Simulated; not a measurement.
# Simulated STM of Ir(111)-(√3×√3)R30°-Na surface alloy

Aim: Tersoff-Hamann images and vacuum spectra of Ir(111)-(√3×√3)R30°-Na surface alloy.

Calculated with an electronic-structure code; plane-wave DFT, LDA, built-in PAW, in the first sound run; inputs show where later runs differ.

Most raw output is cut from this account.

In doubt: too few empty bands were carried (step 5), so the values of those runs are not to be relied on.

## (1) Set-up

The cell holds 12 atoms: 11 Ir and 1 Na. Its edges and angles: a = 4.703 Å, b = 4.703 Å, c = 24.351 Å, α = 90.0°, β = 90.0°, γ = 60.0°. Vacuum lies along c.

## (2) Relaxation

The structure is relaxed first, because levels and dipoles at a surface follow the positions of the outer atoms.

Contents of input.yaml:

```yaml
crystal:
  lattice:
    - [4.7030203061, 0.0, 0.0]
    - [2.3515101531, 4.0729350596, 0.0]
    - [0.0, 0.0, 24.3510751011]
  atoms:
    - { symbol: Ir, position: [0.0, 0.0, 0.3490605636] }
    - { symbol: Ir, position: [0.33333333, 0.33333333, 0.3490605636] }
    - { symbol: Ir, position: [0.66666667, 0.66666667, 0.3490605636] }
    - { symbol: Ir, position: [0.0, 0.66666667, 0.4401047999] }
    - { symbol: Ir, position: [0.33333333, 0.0, 0.4401047999] }
    - { symbol: Ir, position: [0.66666667, 0.33333333, 0.4401047999] }
    - { symbol: Ir, position: [0.0, 0.33333333, 0.5311490361] }
    - { symbol: Ir, position: [0.33333333, 0.66666667, 0.5311490361] }
    - { symbol: Ir, position: [0.66666667, 0.0, 0.5311490361] }
    - { symbol: Ir, position: [0.0, 0.0, 0.6221932723] }
    - { symbol: Ir, position: [0.33333333, 0.33333333, 0.6221932723] }
    - { symbol: Na, position: [0.66666667, 0.66666667, 0.6509394364] }
kpoints:
  mp_grid: { grid: [7, 7, 1] }
hamiltonian:
  xc: lda
scf:
  occupations: { method: fermi_dirac, width: 0.1 }
  convergence: { dr2_threshold: 1.0e-08 }
efield:
  axis: 3
  dipole_correction: true
  ramp_position: 0.97
  ramp_width: 0.06
relax:
  f_tol: 0.015
  max_steps: 90
  constraints: [{ sites: [0, 1, 2, 3, 4, 5] }]
output:
  write_potential: true
  write_density: true
  volumetric_format: npy
```

Command:

```
dft run input.yaml --threads 4 --pin off --max-ram 6144MiB --backend cpu --events-out ev --progress --plain --runs-dir out
```

Elapsed: 50 s, on 4 threads of Arm Neoverse V2, shared host; peak memory 1.4 GiB; 3.1 min of CPU time.

The steps of the relaxation:

| step | energy less that of the first step (eV) | largest force component (eV/Å) |
| --- | --- | --- |
| 1 | 0.0000 | 1.6628 |
| 2 | -0.4178 | 0.5700 |
| 3 | -0.5188 | 0.2657 |
| 4 | -0.5436 | 0.0162 |
| 5 | -0.5437 | 0.0060 |

Forces are held to the 6 operations that the run works with; a distortion that breaks them can't arise in this run.

The atoms that moved most (Å):

| atom | dx | dy | dz | length |
| --- | --- | --- | --- | --- |
| Na12 | 0.000 | 0.000 | 0.476 | 0.476 |
| Ir11 | 0.000 | 0.000 | -0.179 | 0.179 |
| Ir10 | 0.000 | 0.000 | -0.179 | 0.179 |
| Ir8 | 0.022 | 0.000 | -0.060 | 0.064 |
| Ir7 | -0.011 | 0.019 | -0.060 | 0.064 |
| Ir9 | -0.011 | -0.019 | -0.060 | 0.064 |

This step gave:

```
energy at zero smearing        : -129757.2770 eV
work function, upper face      : 3.393 eV
work function, lower face      : 5.824 eV
dipole along the normal        : 0.2573 e·Å
step between the vacuum levels : -2.431 eV
```

The relaxation took 5 steps and lowered the energy by 0.54 eV; the largest force on the free atoms ends at 0.0060 eV/Å.

The work function of the upper face is 3.39 eV.

## (3) Images and spectra

This step: plane-wave DFT, LDA, built-in PAW; Tersoff-Hamann images.

In the Tersoff-Hamann model the current follows the density of the states between the Fermi level and the bias, at the tip's place. That density is a faint tail, so the mesh is dense, empty bands are added and converged tightly, and narrow windows give the spectrum.

Contents of input.yaml:

```yaml
crystal:
  lattice:
    - [4.7030203061, 0.0, 0.0]
    - [2.3515101531, 4.0729350596, 0.0]
    - [0.0, 0.0, 24.3510751011]
  atoms:
    - { symbol: Ir, position: [0.0, 0.0, 0.3490605636] }
    - { symbol: Ir, position: [0.3333333333, 0.3333333333, 0.3490605636] }
    - { symbol: Ir, position: [0.6666666667, 0.6666666667, 0.3490605636] }
    - { symbol: Ir, position: [1.7e-09, 0.6666666667, 0.4401047999] }
    - { symbol: Ir, position: [0.3333333317, 1.7e-09, 0.4401047999] }
    - { symbol: Ir, position: [0.6666666667, 0.3333333317, 0.4401047999] }
    - { symbol: Ir, position: [-0.0046042938, 0.3379376271, 0.5286837707] }
    - { symbol: Ir, position: [0.3379376271, 0.6666666667, 0.5286837707] }
    - { symbol: Ir, position: [0.6666666667, -0.0046042938, 0.5286837707] }
    - { symbol: Ir, position: [0.0, 0.0, 0.6148325949] }
    - { symbol: Ir, position: [0.3333333333, 0.3333333333, 0.6148325949] }
    - { symbol: Na, position: [0.6666666667, 0.6666666667, 0.6704826544] }
kpoints:
  mp_grid: { grid: [18, 18, 1] }
hamiltonian:
  xc: lda
scf:
  occupations: { method: fermi_dirac, width: 0.05 }
  convergence: { dr2_threshold: 1.0e-09 }
  n_extra_bands: 25
efield:
  axis: 3
  dipole_correction: true
  ramp_position: 0.97
  ramp_width: 0.06
output:
  band_densities:
    - { e_range: [-0.05, 0] }
    - { e_range: [-0.4, 0] }
    - { e_range: [-1.2, 0] }
    - { e_range: [0, 0.05] }
    - { e_range: [0, 0.4] }
    - { e_range: [0, 1.2] }
    - { e_range: [-2.0, -1.8] }
    - { e_range: [-1.8, -1.6] }
    - { e_range: [-1.6, -1.4] }
    - { e_range: [-1.4, -1.2] }
    - { e_range: [-1.2, -1.0] }
    - { e_range: [-1.0, -0.8] }
    - { e_range: [-0.8, -0.6] }
    - { e_range: [-0.6, -0.4] }
    - { e_range: [-0.4, -0.2] }
    - { e_range: [-0.2, 0.0] }
    - { e_range: [0.0, 0.2] }
    - { e_range: [0.2, 0.4] }
    - { e_range: [0.4, 0.6] }
    - { e_range: [0.6, 0.8] }
    - { e_range: [0.8, 1.0] }
    - { e_range: [1.0, 1.2] }
    - { e_range: [1.2, 1.4] }
    - { e_range: [1.4, 1.6] }
    - { e_range: [1.6, 1.8] }
    - { e_range: [1.8, 2.0] }
  band_residual_tolerance: 0.0001
  dos: { projected: true, e_range: [-5, 4] }
  write_potential: true
  write_density: true
  volumetric_format: npy
```

The job ended after 93 s (4 threads; peak memory 2.9 GiB).

This step gave:

```yaml
energy_at_zero_smearing: -129757.2823 eV
work_function_upper_face: 3.397 eV
work_function_lower_face: 5.838 eV
dipole_along_the_normal: 0.2584 e·Å
decay_constant_at_minus_0p05_v: 0.9628 Å⁻¹
decay_constant_at_minus_0p4_v: 0.9755 Å⁻¹
decay_constant_at_minus_1p2_v: 1.028 Å⁻¹
decay_constant_at_plus_0p05_v: 0.9311 Å⁻¹
decay_constant_at_plus_0p4_v: 0.9517 Å⁻¹
decay_constant_at_plus_1p2_v: 0.9051 Å⁻¹
step_between_the_vacuum_levels: -2.441 eV
```

Tip height over the top atom over a1 and a2. Constant current at the density 1.313e-05 e/Å^3, sample bias +0.05 V.

Ten even steps from '0' (2.444 Å) to '9' (2.534 Å):
```
9998754433345689
9998754322234578
8887654211112457
7787654210001245
6777654310000134
5677765321000124
5678876532100123
5678887653211123
5678998765432233
5678999876544444
5678999987665555
6678899988777776
7777888888777888
9887777777778899
9987766666667899
9998765555556799
```
Columns: a1 from 0 to 0.938; rows upwards: a2 from 0 to 0.938.

Tip height over the top atom over a1 and a2. Constant current at the density 8.833e-07 e/Å^3, sample bias +0.05 V.

Ten even steps from '0' (3.983 Å) to '9' (4.009 Å):
```
9998765443446789
9998764322234578
8888754311113467
7888764310001346
6788764310000135
6788875421000124
5688886532100124
5688988654211123
5688998865433334
5688999886654444
6788999988766656
7788999998877777
8888888888888888
9888888888888899
9988776666778899
9998766555567899
```
Columns: a1 from 0 to 0.938; rows upwards: a2 from 0 to 0.938.

Tip height over the top atom over a1 and a2. Constant current at the density 3.568e-05 e/Å^3, sample bias +1.2 V.

Ten even steps from '0' (3.959 Å) to '9' (4.019 Å):
```
9998765444456789
9998764322234678
8998764321123467
7888764310001346
7888875320000235
6788876421000124
6788887542100124
5789998754221224
5789999876433334
6789999987654445
7789999998776666
7888999998887777
8888899998888888
9988888888888999
9998877777788999
9998776655677899
```
Columns: a1 from 0 to 0.938; rows upwards: a2 from 0 to 0.938.

Tip height over the top atom over a1 and a2. Constant current at the density 4.282e-04 e/Å^3, sample bias -1.2 V.

Ten even steps from '_' (2.41 Å) to '@' (2.54 Å):
```
@@@@@@%%##**++======++++**##%%@@
@@@@@@%%##**++----::--==++**##%%
%%@@@@%%##**++--::....::--++**##
##%%%%%%##**++--..______..--++**
####%%%%%%##++==::________::--++
**##%%%%%%##**++--..______..--==
**##%%%%%%%%##**==::..____..::==
++##%%@@@@@@%%##++==--::..::--==
**##%%@@@@@@@@%%##**==------==++
**##%%@@@@@@@@@@%%##**++++++++++
####%%@@@@@@@@@@@@%%####********
##%%%%%%@@@@@@@@@@%%%%##########
%%%%%%%%%%@@@@@@@@%%%%%%%%%%%%%%
@@@@%%%%%%%%%%%%%%%%%%%%%%@@@@@@
@@@@@@%%##############%%%%@@@@@@
@@@@@@%%####****++****####%%@@@@
```
Columns: a1 from 0 to 0.938; rows upwards: a2 from 0 to 0.938.

Density over a1 and a2. Constant height 4 Å over the top atom, sample bias +0.4 V.

Ten even steps from '_' (0.97 × 1e-5 e/Å³) to '@' (1.12 × 1e-5 e/Å³):
```
@@@@@@%%##**++========++**##%%@@
@@@@@@%%##**==--::::::--==**##%%
%%@@@@%%##**==--........--==**##
##%%%%%%##**==--..______..--==**
**%%%%%%%%**++--..________..--++
**##%%%%%%##**==::..______..::==
++##%%%%%%%%##++==::..____..::==
++##%%@@@@@@%%**++==::......::==
++**%%@@@@@@@@%%##++==--------==
**##%%@@@@@@@@@@%%##**++======++
**##%%@@@@@@@@@@@@%%##**********
##%%%%%%@@@@@@@@@@%%%%%%########
%%%%%%%%%%@@@@@@@@%%%%%%%%%%%%%%
@@@@%%%%%%%%%%%%%%%%%%%%%%@@@@@@
@@@@@@%%%%######**####%%%%@@@@@@
@@@@@@%%##****++++++****##%%@@@@
```
Columns: a1 from 0 to 0.938; rows upwards: a2 from 0 to 0.938.

Local density of states 4 A over the top atom against energy, zero at the Fermi level; values in e/(Å³ eV):

| energy (eV) | mean over the cell | over Na (atom 12) | over Ir (atom 10) |
| --- | --- | --- | --- |
| -1.90 | 5.7e-6 | 5.9e-6 | 5.6e-6 |
| -1.70 | 2.4e-6 | 2.5e-6 | 2.3e-6 |
| -1.50 | 3.4e-6 | 3.6e-6 | 3.3e-6 |
| -1.30 | 1.1e-5 | 1.0e-5 | 1.1e-5 |
| -1.10 | 1.9e-5 | 1.7e-5 | 2.0e-5 |
| -0.90 | 1.2e-5 | 1.0e-5 | 1.3e-5 |
| -0.70 | 1.0e-5 | 9.1e-6 | 1.0e-5 |
| -0.50 | 1.9e-5 | 1.8e-5 | 1.9e-5 |
| -0.30 | 2.1e-5 | 2.1e-5 | 2.1e-5 |
| -0.10 | 2.4e-5 | 2.2e-5 | 2.5e-5 |
| -0.03 | 3.6e-5 | 3.2e-5 | 3.8e-5 |
| 0.03 | 1.8e-5 | 1.7e-5 | 1.8e-5 |
| 0.10 | 2.4e-5 | 2.3e-5 | 2.4e-5 |
| 0.30 | 3.0e-5 | 2.6e-5 | 3.2e-5 |
| 0.50 | 3.3e-5 | 3.1e-5 | 3.3e-5 |
| 0.70 | 3.0e-5 | 2.6e-5 | 3.1e-5 |
| 0.90 | 2.3e-5 | 2.1e-5 | 2.4e-5 |
| 1.10 | 4.0e-5 | 3.9e-5 | 4.0e-5 |
| 1.30 | 4.1e-5 | 4.2e-5 | 4.1e-5 |
| 1.50 | 1.3e-4 | 1.3e-4 | 1.3e-4 |
| 1.70 | 1.6e-4 | 1.6e-4 | 1.6e-4 |
| 1.90 | 2.3e-4 | 2.4e-4 | 2.2e-4 |

States from -0.05 to 0 eV. Planar mean of the window's density against height over the top atom:

| height over the top atom (Å) | planar mean of the window's density (e/Å³) |
| --- | --- |
| 1.50 | 1.6e-4 |
| 1.75 | 1.1e-4 |
| 2.00 | 7.1e-5 |
| 2.25 | 4.6e-5 |
| 2.50 | 3.0e-5 |
| 2.75 | 1.9e-5 |
| 3.00 | 1.2e-5 |
| 3.25 | 7.5e-6 |
| 3.50 | 4.7e-6 |
| 3.75 | 2.9e-6 |
| 4.00 | 1.8e-6 |
| 4.25 | 1.1e-6 |
| 4.50 | 6.8e-7 |
| 4.75 | 4.2e-7 |
| 5.00 | 2.5e-7 |
| 5.25 | 1.6e-7 |
| 5.50 | 9.5e-8 |
| 5.75 | 5.8e-8 |
| 6.00 | 3.5e-8 |
| 6.25 | 2.1e-8 |
| 6.50 | 1.3e-8 |
| 6.75 | 7.7e-9 |

Projected DOS per atom over height of the atomic layer and energy from the Fermi level. Layers: Ir3 Ir3 Ir3 Ir2 Na from below.

Ten even steps from '_' (0.01 states/eV) to '@' (2.20 states/eV), each cell a mean:
```
________::
________..
..........
______..__
..__....__
::......__
::::----__
==++++==__
##****##__
++++==++__
++--==**__
++----**__
##====##..
++--==++__
**==++@@..
++----%%__
%%----##__
%%++++##__
%%%%**@@__
======--__
--++++++__
==++**##__
```
Columns: height of the atomic layer (Å) from 8.5 to 16.3 (not evenly spaced); rows upwards: energy from the Fermi level (eV) from -4.97 to 3.92.

Band density in the ca plane at fractional y = 0.667, with atoms of Ir and Na within 0.2 Å of it.

Ten steps, logarithmic in the rise over the least value, from '0' (0.000 Å⁻³) to '9' (0.053 Å⁻³), each cell a mean:
```
33321368998521222112222221100000000000000000
56763257788522223211111110000000000000000000
78887524454212223210000010000000000000000000
99899721222101112210000121000000000000000000
88899621222113323210000121000000000000000000
56886312332146655421111000000000000000000000
44553212322258878632121111000000000000000000
23221111210257888532222211100000000000000000
22222123321268887422222221100000000000000000
23332246765246687421122222100000000000000000
23332369988522454212222222100000000000000000
22221368888521222112333221100000000000000000
```
Columns run along c (16.0 Å, from fractional 0.31 to 0.97 of the cell), rows up along a (4.7 Å). Atoms in or near the plane, at fractional coordinates: Ir at (0.35, 0.67), Ir at (0.44, 0.00), Ir at (0.53, 0.34), Na at (0.67, 0.67).

Band density in the ca plane at fractional y = 0.667, with atoms of Ir and Na within 0.2 Å of it.

Values in Å⁻³, 7 rows by 16 columns, each cell a mean:
```
0.02 0.01 0.05 0.12 0.01 0.01 0.00 0.01 0.01 0.00 0.00 0.00 0.00 0.00 0.00 0.00
0.11 0.09 0.01 0.02 0.00 0.01 0.00 0.00 0.00 0.00 0.00 0.00 0.00 0.00 0.00 0.00
0.12 0.14 0.01 0.01 0.00 0.01 0.01 0.00 0.00 0.00 0.00 0.00 0.00 0.00 0.00 0.00
0.03 0.04 0.00 0.01 0.03 0.09 0.03 0.00 0.00 0.00 0.00 0.00 0.00 0.00 0.00 0.00
0.01 0.00 0.00 0.00 0.05 0.13 0.03 0.01 0.01 0.00 0.00 0.00 0.00 0.00 0.00 0.00
0.01 0.01 0.03 0.04 0.03 0.08 0.01 0.01 0.01 0.00 0.00 0.00 0.00 0.00 0.00 0.00
0.01 0.00 0.07 0.11 0.01 0.01 0.00 0.01 0.01 0.00 0.00 0.00 0.00 0.00 0.00 0.00
```
Columns run along c (16.0 Å, from fractional 0.31 to 0.97 of the cell), rows up along a (4.7 Å). Atoms in or near the plane, at fractional coordinates: Ir at (0.35, 0.67), Ir at (0.44, 0.00), Ir at (0.53, 0.34), Na at (0.67, 0.67).

Band density in the ca plane at fractional y = 0.667, with atoms of Ir and Na within 0.2 Å of it.

Values in Å⁻³, 7 rows by 16 columns, each cell a mean:
```
0.07 0.04 0.12 0.29 0.04 0.03 0.01 0.02 0.02 0.01 0.00 0.00 0.00 0.00 0.00 0.00
0.33 0.28 0.03 0.06 0.02 0.03 0.01 0.01 0.01 0.00 0.00 0.00 0.00 0.00 0.00 0.00
0.33 0.40 0.02 0.02 0.01 0.03 0.01 0.00 0.01 0.01 0.00 0.00 0.00 0.00 0.00 0.00
0.11 0.15 0.02 0.02 0.10 0.25 0.06 0.01 0.01 0.01 0.00 0.00 0.00 0.00 0.00 0.00
0.03 0.02 0.01 0.01 0.12 0.34 0.07 0.02 0.03 0.01 0.00 0.00 0.00 0.00 0.00 0.00
0.04 0.03 0.07 0.09 0.08 0.26 0.05 0.02 0.03 0.01 0.00 0.00 0.00 0.00 0.00 0.00
0.03 0.02 0.19 0.27 0.03 0.03 0.01 0.03 0.03 0.01 0.00 0.00 0.00 0.00 0.00 0.00
```
Columns run along c (16.0 Å, from fractional 0.31 to 0.97 of the cell), rows up along a (4.7 Å). Atoms in or near the plane, at fractional coordinates: Ir at (0.35, 0.67), Ir at (0.44, 0.00), Ir at (0.53, 0.34), Na at (0.67, 0.67).

By hand: a state at energy E under a flat barrier decays with κ = 0.512 √(barrier in eV) Å⁻¹. For the window at +0.05 V the mean barrier is 3.40 − (+0.03) = 3.37 eV, so κ = 0.94 Å⁻¹ for states at the zone centre; the fit gives 0.93 Å⁻¹. The two agree.

Over the biases and setpoints the corrugation runs from 0.025 to 0.20 Å.

## (4) Varying the input

A run with a changed input: it repeats the earlier run that gave the images with kpoints.mp_grid.grid from [18, 18, 1] to [4, 4, 1]; its output block differs too.

input.yaml, the sections that differ from step 3:

```yaml
kpoints:
  mp_grid: { grid: [4, 4, 1] }
output:
  band_densities: [{ e_range: [-0.4, 0] }, { e_range: [0, 0.4] }]
  write_potential: true
  write_density: true
  volumetric_format: npy
# crystal, hamiltonian, scf, efield: as in step 3
```

Run time: 8.8 s. Hardware: 4 threads; peak memory 1.1 GiB.

| quantity | this run | earlier run | difference |
| --- | --- | --- | --- |
| work function, upper face (eV) | 3.332 | 3.397 | -0.066 |
| work function, lower face (eV) | 5.733 | 5.838 | -0.11 |
| dipole along the normal (e·Å) | 0.2542 | 0.2584 | -0.0042 |
| decay constant at -0.4 V (Å⁻¹) | 1.086 | 0.9755 | 0.11 |
| corrugation at -0.4 V, setpoint from 2.5 Å (Å) | 0.3286 | 0.1092 | 0.22 |
| decay constant at +0.4 V (Å⁻¹) | 0.8898 | 0.9517 | -0.062 |
| corrugation at +0.4 V, setpoint from 2.5 Å (Å) | 0.04968 | 0.1889 | -0.14 |

What moves beyond 0.01 in its unit (for the dipole 0.5 % and 5e-5 e·Å, for corrugations under 0.1 Å a tenth of their size): corrugation at -0.4 V, setpoint from 2.5 Å (+0.219 Å), corrugation at +0.4 V, setpoint from 2.5 Å (-0.139 Å), decay constant at -0.4 V (+0.11 Å⁻¹), work function, lower face (-0.105 eV) and work function, upper face (-0.0658 eV), among others.

The change shows in the results, which are not taken further.

## (5) A changed input

Another changed input: it repeats the earlier run that gave the images with scf.n_extra_bands from 25 to 1 and basis.ecutrho_ratio to 8; its output block differs too.

Changes to input.yaml since step 4:

```diff
@@ -19,3 +19,3 @@
 kpoints:
-  mp_grid: { grid: [4, 4, 1] }
+  mp_grid: { grid: [18, 18, 1] }
 hamiltonian:
@@ -25,3 +25,3 @@
   convergence: { dr2_threshold: 1.0e-09 }
-  n_extra_bands: 25
+  n_extra_bands: 1
 efield:
@@ -36 +36,3 @@
   volumetric_format: npy
+basis:
+  ecutrho_ratio: 8
```

Elapsed: 2.2 min, on 4 threads; peak memory 2.8 GiB; 8.6 min of CPU time.

| quantity | this run | earlier run | difference |
| --- | --- | --- | --- |
| work function, upper face (eV) | 3.338 | 3.397 | -0.060 |
| work function, lower face (eV) | 5.807 | 5.838 | -0.031 |
| dipole along the normal (e·Å) | 0.2614 | 0.2584 | 0.0030 |
| decay constant at -0.4 V (Å⁻¹) | 0.9692 | 0.9755 | -0.0062 |
| corrugation at -0.4 V, setpoint from 2.5 Å (Å) | 0.1408 | 0.1092 | 0.032 |
| decay constant at +0.4 V (Å⁻¹) | 0.9464 | 0.9517 | -0.0053 |
| corrugation at +0.4 V, setpoint from 2.5 Å (Å) | 0.1941 | 0.1889 | 0.0053 |

What moves beyond 0.01 in its unit (for the dipole 0.5 % and 5e-5 e·Å, for corrugations under 0.1 Å a tenth of their size): work function, upper face (-0.0598 eV), corrugation at -0.4 V, setpoint from 2.5 Å (+0.0316 Å), work function, lower face (-0.0314 eV) and dipole along the normal (+0.00301 e·Å).

The change shows in the results, which are not taken further.

## (6) Outcome

```yaml
work_function: 3.40 eV
filled_states_sample_bias_minus_0p05_v_setpoint_the_mean_density_at_2p5_a: corrugation 0.20 Å, highest over Ir
filled_states_sample_bias_minus_0p05_v_setpoint_the_mean_density_at_4_a: corrugation 0.085 Å, highest over Ir
filled_states_sample_bias_minus_0p4_v_setpoint_the_mean_density_at_2p5_a: corrugation 0.11 Å, highest over Ir
filled_states_sample_bias_minus_0p4_v_setpoint_the_mean_density_at_4_a: corrugation 0.036 Å, highest over Ir
filled_states_sample_bias_minus_1p2_v_setpoint_the_mean_density_at_2p5_a: corrugation 0.14 Å, highest over Ir
filled_states_sample_bias_minus_1p2_v_setpoint_the_mean_density_at_4_a: corrugation 0.053 Å, highest over Ir
empty_states_sample_bias_plus_0p05_v_setpoint_the_mean_density_at_2p5_a: corrugation 0.091 Å, highest over Ir
empty_states_sample_bias_plus_0p05_v_setpoint_the_mean_density_at_4_a: corrugation 0.025 Å, highest over Ir
empty_states_sample_bias_plus_0p4_v_setpoint_the_mean_density_at_2p5_a: corrugation 0.19 Å, highest over Ir
empty_states_sample_bias_plus_0p4_v_setpoint_the_mean_density_at_4_a: corrugation 0.081 Å, highest over Ir
empty_states_sample_bias_plus_1p2_v_setpoint_the_mean_density_at_2p5_a: corrugation 0.16 Å, highest over Ir
empty_states_sample_bias_plus_1p2_v_setpoint_the_mean_density_at_4_a: corrugation 0.061 Å, highest over Ir
```

What this shows: The bright spots lie over Ir in the filled states and over Ir in the empty states, with corrugations from 0.025 to 0.20 Å. Between 3 and 5 Å the density falls as exp(−2κz) with κ from 0.91 to 1.03 Å⁻¹, so the current drops by a factor of 6.1 to 7.8 per ångström. Windows of 0.1 eV or less hold few states of the mesh, so their images are sensitive to sampling. The Tersoff-Hamann model takes an s-wave tip and leaves out forces between tip and sample. Images nearer than 3 Å are at the edge of what it can describe. The in-plane cell was held at the value typed in, not relaxed. Spin-orbit coupling is left out, which matters for the bands of elements this heavy.

[Logs are printed without paths, hosts, clocks, repeated set-up lines and the standing remarks that a program may print on its own settings, such as how far it seeks lower states.]

[Hosts, paths, dates, database ids (printed as entryN), source tags and the programs' standing remarks are cut or masked in the printed files.]
